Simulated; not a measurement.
Records of electronic-structure calculations.

### ScAlN2 (wurtzite [0001] superlattice): band gap by G0W0 on PBEsol

The cell holds 12 atoms: 3 Al, 6 N and 3 Sc. Its edges and angles: a = 3.297 Å, b = 3.297 Å, c = 15.602 Å, α = 90.0°, β = 90.0°, γ = 120.0°. It derives from AlN. Regions: AlN, 6 atoms (3 Al and 3 N); ScN, 6 atoms (3 Sc and 3 N). The structure's axis is c.

```
method                                              : DFT, PBEsol, plane waves, PAW; PAW set soft_1 (and 1 further level or step)
program                                             : unnamed code
settings of one run                                 : cutoff 420 eV, 9×9×2 k-mesh, smearing width 0.02 eV, PAW set soft 1, n 3, m 3
cost                                                : 3 runs, 13 min in all on 8 threads of Arm Neoverse N1, shared host (the runs of this entry)
notes                                               : The start is a generated structure, not a measured one.
G0W0@PBEsol gap over all 14 irreducible mesh points : 4.262 eV, direct, at k = (0.000, -0.500, -0.500)
GW settings                                         : 6×6×2 mesh, 384 empty bands, screening to 110 eV, PAW set soft_1 files
known limits                                        : finite bands, screening cutoff and k mesh; no spin-orbit coupling in G0W0
```

Over all 14 irreducible mesh points the G0W0 gap is 4.262 eV, direct, at k = (0.000, -0.500, -0.500). The PBEsol gap of this run on the mesh is 2.828 eV. Other states bound it: the two that bound the G0W0 gap lie 3.053 eV apart in PBEsol, so state for state the correction is 4.262 − 3.053 = +1.209 eV, while gap against gap it is 4.262 − 2.828 = +1.434 eV. The valence state moves by 7.417 − 7.740 = −0.323 eV and the conduction state by 11.680 − 10.793 = +0.887 eV, on the run's own scale; how far single levels stand from their limit in bands is not shown.

[Paths, hosts, dates, memory and timing lines, banners, echoed tables and standing remarks are left out of the program output.]

[Logs are printed without paths, hosts, clocks, repeated set-up lines and the standing remarks that a program may print on its own settings, such as how far it seeks lower states.]

[Runs of the session that timed out or met a known fault of the program may be left out.]

[Cells called generated may have been cut or substituted from an entry of the Crystallography Open Database or the Materials Project.]

[Hosts, paths, dates, database ids (printed as entryN), source tags and the programs' standing remarks are cut or masked in the printed files.]
